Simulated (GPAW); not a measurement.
Computed results, one entry a study.

```json
{"subject": "W2NOS MXene monolayer: simulated STM images", "lattice_ang": [[2.9173, 0.0, 0.0], [-1.4586, 2.5264, 0.0], [0.0, 0.0, 21.8044]], "atoms": [["S", 0.3333, 0.6667, 0.3669], ["W", 0.6667, 0.3333, 0.4442], ["N", 1.0, 1.0, 0.516], ["W", 0.3333, 0.6667, 0.578], ["O", 0.6667, 0.3333, 0.6331]], "method": "GPAW, PAW setups; slab in vacuum (and 1 further level or step)", "program": "GPAW 26.7.0", "settings_of_one_run": "mode pw, cutoff 500 eV, PBE, k mesh (12, 12), fermi-dirac smearing, smearing width 0.05 eV, nbands 160, dipole on, probe 5.8 Å, height 4 Å, vac 8 Å, STM (-2, -1, 1.5) V", "cost": "3 runs, 35 min in all on 1 thread of Arm Neoverse V1, shared host (the runs of this entry)", "notes": "The images are of Tersoff-Hamann type: an s-wave tip, no tip-sample forces, heights closer than in a microscope. The relaxation of atoms and cell ran in a fully periodic cell without the dipole layer, so the atoms of this polar layer felt a small spurious field. The cell holds an odd number of electrons, so without spin polarisation it must come out metallic and without a moment, whatever its true state. The layer’s cell and atoms come from the relaxation; spin-orbit coupling and temperature are left out.", "results": {"work_function_upper_and_lower_face": "6.185 and 4.926 eV", "dipole_along_the_normal": "-0.0516 e Å", "corrugation_at_minus_2_v": "0.303 Å as printed, 0.071 Å or less without short-wave noise", "corrugation_at_minus_1_v": "0.306 Å as printed, 0.044 Å or less without short-wave noise", "corrugation_at_1p5_v": "0.171 Å as printed, 0.055 Å or less without short-wave noise"}}
```

[Logs are printed without paths, hosts, clocks, repeated set-up lines and the standing remarks that a program may print on its own settings, such as how far it seeks lower states.]

[Hosts, paths, dates, database ids (printed as entryN), source tags and the programs' standing remarks are cut or masked in the printed files.]
